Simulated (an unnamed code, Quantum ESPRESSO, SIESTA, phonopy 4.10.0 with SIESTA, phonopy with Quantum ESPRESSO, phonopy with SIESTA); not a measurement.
# NaMgI3 (Pm-3m): converging finite-displacement phonons, part 2 of 2

Aim: how the phonons of NaMgI3 (Pm-3m) from displaced cells move with one setting.

Quantum ESPRESSO 7.5; DFT LDA, scalar-relativistic, plane waves, JTH PAW pseudopotentials (first level; the others are named where they enter).

So far, highest optical zone-centre mode (no LO-TO term) (cm⁻¹): step 5 (from forces to phonons, Quantum ESPRESSO LDA (own cell)) 197; step 7 (force constants by phonopy, energy shift 0.001 Ry) 290; step 10 (from forces to phonons, energy shift 0.005 Ry) 287; step 13 (force constants by phonopy, energy shift 0.01 Ry) 273; step 16 (from forces to phonons, energy shift 0.02 Ry) 251.

The structure was built from a prototype and need not be the compound's stable phase.

### Step 18. Forces on displaced atoms, energy shift 0.05 Ry

forces.py

```python
import os
import numpy as np
from ase.io import read, write
from ase.units import Rydberg
from ase.calculators.siesta import Siesta
from ase.calculators.siesta.parameters import Species
from glob import glob

def calculator(label):
    return Siesta(label='siesta', directory=label, command='mpirun -n 4 siesta < PREFIX.fdf > PREFIX.out', xc='PW92', basis_set='DZ',
                  energy_shift=0.05 * Rydberg, mesh_cutoff=800 * Rydberg, spin='non-polarized', pseudo_path=os.path.abspath('pseudo'), symlink_pseudos=True,
                  species=[Species(symbol=e, basis_set='DZ', pseudopotential=e + '.psml') for e in ['Na', 'Mg', 'I']],
                  fdf_arguments={'kgrid.MonkhorstPack': ['4 0 0 0.0', '0 4 0 0.0', '0 0 4 0.0'], 'SCF.DM.Tolerance': 1e-6, 'MaxSCFIterations': 200, 'SCF.MustConverge': True,
                                 'ElectronicTemperature': '0.01 eV', 'SCF.Mixer.Weight': 0.2, 'SCF.Mixer.History': 8, 'Diag.ParallelOverK': True,
                                 'Grid.CellSampling': ['0.5 0.5 0.0', '0.5 0.0 0.5', '0.0 0.5 0.5']})

forces = []
for name in sorted(glob('POSCAR-*')):
    atoms = read(name, format='vasp')
    atoms.calc = calculator(name.replace('POSCAR', 'disp'))
    forces.append(atoms.get_forces())
    print(name, 'energy', round(atoms.get_potential_energy(), 6), 'eV  largest force', round(float(abs(forces[-1]).max()), 5), 'eV/A', flush=True)
np.save('forces.npy', np.array(forces))
```

POSCAR

```
Na Mg I 
 1.0000000000000000
     5.6450726000000007    0.0000000000000000    0.0000000000000000
     0.0000000000000000    5.6450726000000007    0.0000000000000000
     0.0000000000000000    0.0000000000000000    5.6450726000000007
 Na  Mg  I  
   1   1   3
Direct
  0.0000000000000000  0.0000000000000000  0.0000000000000000
  0.4999999999999999  0.4999999999999999  0.4999999999999999
  0.4999999999999999  0.4999999999999999  0.0000000000000000
  0.4999999999999999  0.0000000000000000  0.4999999999999999
  0.0000000000000000  0.4999999999999999  0.4999999999999999
```

displace.py

```python
import phonopy
from phonopy.interface.calculator import read_crystal_structure, write_supercells_with_displacements

cell, info = read_crystal_structure('POSCAR', interface_mode='vasp')
ph = phonopy.Phonopy(cell, supercell_matrix=[1, 1, 1], primitive_matrix='P')
ph.generate_displacements(distance=0.02)
write_supercells_with_displacements('vasp', ph.supercell, ph.supercells_with_displacements)
ph.save('phonopy_disp.yaml')
print(len(ph.supercells_with_displacements), 'displaced supercells of', len(ph.supercell), 'atoms')
```

On the command line:

```sh
python displace.py
python forces.py
```

The largest force components lie between 0.028 and 0.054 eV/Å.

### Step 19. From forces to phonons, energy shift 0.05 Ry

phonons.py

```python
import numpy as np
import phonopy

ph = phonopy.load('phonopy_disp.yaml', produce_fc=False, is_nac=False)
f = np.load('forces.npy')
ph.forces = f - f.mean(axis=1, keepdims=True)
ph.produce_force_constants()
ph.symmetrize_force_constants()
ph.run_qpoints([[0, 0, 0]])
print('THz', np.round(ph.qpoints.frequencies[0], 3))
ph.set_irreps([0, 0, 0], degeneracy_tolerance=0.05)
ph.show_irreps()
```

On the command line:

```sh
python phonons.py
```

The highest optical mode goes from 197 cm⁻¹ in the first run to 151 cm⁻¹ in the same cell.

### Step 20. The two compared: Quantum ESPRESSO LDA JTH PAW 50 (own cell) and SIESTA LDA DZ, shift 0.05 Ry

Numbers from this step:

```
root-mean-square difference : 47.03 cm⁻¹
largest difference          : 55.85 cm⁻¹
```

Optical modes, paired by symmetry label. Frequencies side by side, by row:

```tsv
q (reciprocal lattice)	mode	Quantum ESPRESSO LDA JTH PAW 50 (own cell) (cm⁻¹)	SIESTA LDA DZ, shift 0.05 Ry (cm⁻¹)
0 0 0	1	-80.91	-136.8
0 0 0	2	-80.91	-136.8
0 0 0	3	-80.91	-136.8
0 0 0	4	-19.85	21.15
0 0 0	5	-19.85	21.15
0 0 0	6	-19.85	21.15
0 0 0	10	49.66	93.87
0 0 0	11	49.66	93.87
0 0 0	12	49.66	93.87
0 0 0	13	196.6	150.8
0 0 0	14	196.6	150.8
0 0 0	15	196.6	150.8
```

The largest difference on the solved modes is 55.9 cm⁻¹, 28 % of the first level's highest frequency, on a mode that goes from 81i to 137i cm⁻¹.

### Step 21. The ladder

Results are set side by side.

Optical modes at the zone centre, no LO-TO term. Levels:

```tsv
level	volume (Å³/atom)	highest (cm⁻¹)	median (cm⁻¹)	lowest optical (cm⁻¹)	imaginary modes
Quantum ESPRESSO LDA JTH PAW 50 (own cell)	35.98	196.6	14.9	-80.9	6
SIESTA LDA DZ, shift 0.001 Ry	35.98	289.9	25.5	-73.2	6
SIESTA LDA DZ, shift 0.005 Ry	35.98	286.6	22	-96.7	6
SIESTA LDA DZ, shift 0.01 Ry	35.98	272.8	25.2	-101	6
SIESTA LDA DZ, shift 0.02 Ry	35.98	250.7	48.5	-111.3	3
SIESTA LDA DZ, shift 0.05 Ry	35.98	150.8	57.5	-136.8	3
```

The highest mode spans 150.8 to 289.9 cm⁻¹ over the rows.

### Step 22. Summary of results

```json
{
 "space group after relaxation": "Pm-3m",
 "highest and lowest optical mode, Quantum ESPRESSO LDA JTH PAW 50 (own cell)": "197 and -81 cm⁻¹",
 "highest and lowest optical mode, SIESTA LDA DZ, shift 0.001 Ry": "290 and -73 cm⁻¹",
 "highest and lowest optical mode, SIESTA LDA DZ, shift 0.005 Ry": "287 and -97 cm⁻¹",
 "highest and lowest optical mode, SIESTA LDA DZ, shift 0.01 Ry": "273 and -101 cm⁻¹",
 "highest and lowest optical mode, SIESTA LDA DZ, shift 0.02 Ry": "251 and -111 cm⁻¹",
 "highest and lowest optical mode, SIESTA LDA DZ, shift 0.05 Ry": "151 and -137 cm⁻¹",
 "highest optical zone-centre mode (no LO-TO term) (first level)": "196.6 cm⁻¹"
}
```

In words: No other member holds the modes within 2 cm⁻¹ of shift 0.001 Ry; the nearest moves one by 23.5 cm⁻¹, so the series doesn't show convergence. Against the plane-wave reference shift 0.001 Ry misses by 24 % of its highest frequency (root mean square), an offset that the series doesn't resolve (program, basis, potentials). With Quantum ESPRESSO LDA the optical modes of NaMgI3 at the zone centre run from 81i to 197 cm⁻¹, so the structure is a saddle point at this level. Without the LO-TO term the highest polar mode is the transverse one. Every level has imaginary modes at the zone centre, so this structure is a saddle point. All members share one cell. These are harmonic frequencies at zero temperature: anharmonic shifts and linewidths and thermal expansion are left out. Spin-orbit coupling is left out, which can matter for the heavy elements here. The unnamed code's run uses PAW files made for PBE under another functional. The structure is a hypothetical one, built on a prototype.

[Host names and launcher messages were left out of these logs when they were recorded.]

[Logs are printed without paths, hosts, clocks, repeated set-up lines and the standing remarks that a program may print on its own settings, such as how far it seeks lower states.]

[Hosts, paths, dates, database ids (printed as entryN), source tags and the programs' standing remarks are cut or masked in the printed files.]
